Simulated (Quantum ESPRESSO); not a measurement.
# The (110) face of zinc-blende SiC (14-atom slab): surface electronic structure, part 5 of 5

Wanted: the bands by layer, the work function or ionisation potential, and valence spectra of the (110) face of zinc-blende SiC (14-atom slab).

Quantum ESPRESSO 7.5; DFT, PBEsol, plane waves, ultrasoft GBRV pseudopotentials, scalar-relativistic.

So far, work function, upper face (eV): step 4 (planar potential and vacuum level) 5.45.

## 6. Bands by layer (continued)

A(k,E), top over k along the path and E. Zero: Fermi level.

Ten even steps from '_' (0.05 eV⁻¹) to '@' (2.56 eV⁻¹), each cell a mean:
```
----::::..::....::::::::::::::....::::::::--==--::::::::::..::------++==--
..::..::::......__........____......::--::..__....::::::::::::..__..__....
..::::--::----::..............__..::::..____________________..::--::......
....____....::--==--------------::..__________________________............
..........::--::::::::::::------::::::::::::::..________________..........
____....--::__......::..........::::::::::::::------::::::..________..____
____..--..________..........______________________....::::------..________
..::--..______________________________________________________..----::....
--::__________________________________________......::::::::::::..::------
==--::........::----====----------------========----::::::::::::----======
__..::------::..::----------::............________________________________
________......::----------==++++==--::::::--::::........__________________
..............==------::::::--==##@@@@%%++======----::----------::::......
------------++--::::::::::::--==++****##++::....::::==--::::::------------
==--====--==--::----====****++++--..__..++==::::::==::--==========------==
--==--..--======++++==----::--..__........====::..__::--::::------==------
::::::====::::--==::::::....................----....::::::....::--==++--::
----::----==----..____..--::____..::::::::--..--==::....::------::....----
__..==--::::--::::::::::____....____________--....::::..__________________
::::::::::::..______......____............::--==::____________________..::
==--......__....__________::::::::::::::::....------______________..--++==
--::==------::..........::..__________________..====--::::::::--==**++----
```
Columns: k along the path (Å⁻¹) from 0 to 3.48 (not evenly spaced); rows upwards: E (eV) from -7.7 to 5.08.

A(k,E), middle over k along the path and E. Zero: Fermi level.

Ten even steps from '0' (0.05 eV⁻¹) to '9' (4.22 eV⁻¹), each cell a mean:
```
2223111221111122333333433344432112432
2221101200110001112211012222233100022
1112233111001110011100000000013221111
1100221100110000100000000000000321111
1112200000000011000000000000000023111
1121000010000011000000000000000001211
2100000001111100000000000000000000012
0000000000000000000000000000000000000
0000000000000000000000000000000000000
0000000012332111100000000000000000000
0000000023223431100000000000000000000
0000111432233457766655332111100000000
1111134433332223589854664444444221111
2222434212222232343453113222112432222
3345342122223334310024212422332244333
6762333333332132011112421022111224666
4335322121110210001110231123222345654
2123343310013200111123024212444421012
0232113333320011000001200232100000000
2211221111111001000001231000000000012
3311101100000120111110032210000000343
2133321111112210000000026433223346422
```
Columns: k along the path (Å⁻¹) from 0 to 3.48 (not evenly spaced); rows upwards: E (eV) from -7.7 to 5.08.

Peaks of A(k,E) at the labelled points: for each region the eleven nearest the zero at most, each over 6 % of that point's highest, and the highest may be left out; weight and spread sum the levels within three half widths or 0.3 eV, so near peaks share levels. Peaks of the spectral function, the first 40 of 127 rows:

```csv
point,weight on,E (eV),A (1/eV),weight near the peak,rms spread of levels (eV)
X,total,-3.86,5.566,5,0.234
X,total,-3.1,3.29,2,0.158
X,total,-2.52,4.375,2,0.039
X,total,-0.56,2.868,2,0.151
X,total,-0.26,3.348,3,0.218
X,total,-0.08,3.185,2,0.116
X,total,0.54,2.502,1,0
X,total,1.38,2.369,1,0
X,total,2.26,2.365,1,0
X,total,3.06,2.461,1,0
X,total,3.62,2.507,1,0
X,top,-3.6,1.095,0.938,0.211
X,top,-3.42,1.19,1.047,0.251
X,top,-3.1,1.113,0.704,0.158
X,top,-2.52,1.392,0.639,0.039
X,top,-0.56,1.293,0.904,0.15
X,top,-0.26,1.434,1.312,0.219
X,top,-0.08,1.318,0.844,0.116
X,top,0.54,1.039,0.428,0
X,top,1.38,0.388,0.142,0
X,top,2.26,0.584,0.243,0
X,top,3.06,0.737,0.301,0
X,middle,-4.22,3.371,2.509,0.187
X,middle,-3.84,3.328,3.381,0.276
X,middle,-3.12,1.068,0.592,0.157
X,middle,-2.52,1.591,0.722,0.039
X,middle,-0.06,0.554,0.311,0.114
X,middle,0.54,0.424,0.145,0
X,middle,1.38,1.594,0.715,0
X,middle,2.26,1.197,0.513,0
X,middle,3.06,0.986,0.397,0
X,middle,3.62,0.927,0.355,0
X,middle,4.38,1.749,1.455,0.184
Γ,total,-3.14,3.332,3,0.273
Γ,total,-2.8,3.002,2,0.173
Γ,total,-1.94,6.776,3,0.011
Γ,total,-1.36,3.062,2,0.22
Γ,total,-0.88,3.621,3,0.153
Γ,total,-0.58,5.36,4,0.183
Γ,total,1.2,2.343,1,0
```

States with weight above 0.08 nearest the zero at X of the zone, within the window kept, -8.0 to 5.1 eV (levels that the program groups as degenerate share a row):

```csv
E (eV),"weight, total","weight, top","weight, middle"
-3.09,1.00,0.37,0.26
-2.56,1.00,0.32,0.35
-2.48,1.00,0.32,0.37
-0.58,1.00,0.47,0.07
-0.28,1.00,0.44,0.13
-0.04,1.00,0.41,0.18
0.54,1.00,0.43,0.14
1.39,1.00,0.14,0.71
2.25,1.00,0.24,0.51
3.05,1.00,0.30,0.40
```

States with weight above 0.08 nearest the zero at Γ of the zone, within the window kept, -8.0 to 5.1 eV (levels that the program groups as degenerate share a row):

```csv
E (eV),"weight, total","weight, top","weight, middle"
-1.95,1.00,0.28,0.45
-1.95,1.00,0.23,0.54
-1.93,1.00,0.25,0.50
-1.36,1.00,0.39,0.22
-0.92,1.00,0.32,0.36
-0.65,1.00,0.10,0.80
-0.56,1.00,0.41,0.17
-0.41,1.00,0.33,0.34
1.21,1.00,0.26,0.49
2.00,1.00,0.39,0.22
```

States with weight above 0.08 nearest the zero at Y of the zone, within the window kept, -8.0 to 5.1 eV (levels that the program groups as degenerate share a row):

```csv
E (eV),"weight, total","weight, top","weight, middle"
-2.26,1.00,0.47,0.06
-2.24,1.00,0.31,0.37
-2.09,1.00,0.18,0.64
-1.95,1.00,0.13,0.75
-1.88,1.00,0.21,0.59
-1.86,1.00,0.16,0.69
-1.72,1.00,0.10,0.80
-0.68,1.00,0.44,0.13
-0.52,1.00,0.44,0.13
2.05,1.00,0.44,0.12
```

States with weight above 0.08 nearest the zero at S of the zone, within the window kept, -8.0 to 5.1 eV (levels that the program groups as degenerate share a row):

```csv
E (eV),"weight, total","weight, top","weight, middle"
-3.42,1.00,0.35,0.29
-3.34,1.00,0.34,0.32
-2.62,1.00,0.28,0.43
-2.19,1.00,0.36,0.29
-2.14,1.00,0.17,0.67
-1.93,1.00,0.22,0.57
-0.26,1.00,0.43,0.13
0.02,1.00,0.42,0.16
1.45,1.00,0.45,0.10
1.72,1.00,0.46,0.09
```

## 7. Summary of results

```yaml
work_function: 5.45 eV
states_held_at_the_top: -2.26 eV at Y (47 % on each face)
```

What this shows: The Fermi level of the (110) face of zinc-blende SiC (14-atom slab) lies 5.45 eV below the vacuum. 1 level of weight over 0.3 between −3.0 and 3.0 eV at the labelled points keeps to the outer layers (over 36 % in the top region, under 6 % in the middle), as surface states do; it lies at -2.26 eV (Y). At 21.2 eV the valence spectrum has its highest listed peaks within 10.8 eV at 0.5 eV (C 2p), 2.0 eV (C 2p), 2.6 eV (C 2p), 3.5 eV (C 2p) and 4.5 eV (C 2p). At 1486.7 eV the valence spectrum has its highest listed peaks within 13 eV at 3.5 eV (mixed, Si 3p leading), 4.9 eV (mixed, Si 3s leading), 5.8 eV (mixed, Si 3s leading), 7.6 eV (Si 3s) and 12.2 eV (C 2s). The shell named is the one with most of the intensity, cross sections included, not always the one with most states there. In the main run, from 1486.7 eV towards hard X-rays the Si 3s share grows by 25 points, as its cross section falls more slowly with photon energy than those of the shells it gains on. The slab's own atoms span 9.2 Å, so bulk bands appear as a few quantum-well levels, and states of the two faces can mix.

Measured cost of this study's runs, whether or not they are used above (PBEsol, SiC, 14 atoms, cutoff 544.2 eV), on shared hosts:

| program | run | k-mesh | hardware | wall time |
| --- | --- | --- | --- | --- |
| Quantum ESPRESSO's pw.x | relaxation of atoms | 8×6×1 | 4 MPI ranks of Arm Neoverse V1 | 11 min |
| Quantum ESPRESSO's pw.x | SCF | 8×6×1 | 4 MPI ranks of Arm Neoverse V1 | 99 s |
| Quantum ESPRESSO's pp.x and average.x | post-processing | 8×6×1 | 1 thread of Arm Neoverse V1 | 2 s |
| Quantum ESPRESSO's projwfc.x | projections | 8×6×1 | 4 MPI ranks of Arm Neoverse V1 | 1.9 s |
| Quantum ESPRESSO's pw.x | bands at fixed density | – | 4 MPI ranks of Arm Neoverse V1 | 94 s |

Each time is that of one step. Some steps read the files of earlier runs, which need not all be listed here.

[Logs are printed without paths, hosts, clocks, repeated set-up lines and the standing remarks that a program may print on its own settings, such as how far it seeks lower states.]

[Hosts, paths, dates, database ids (printed as entryN), source tags and the programs' standing remarks are cut or masked in the printed files.]

[Maps of the electrostatic potential energy from the unnamed code leave out the sawtooth potential of an applied field or a dipole correction, so their vacuum need not be flat; work functions include it.]
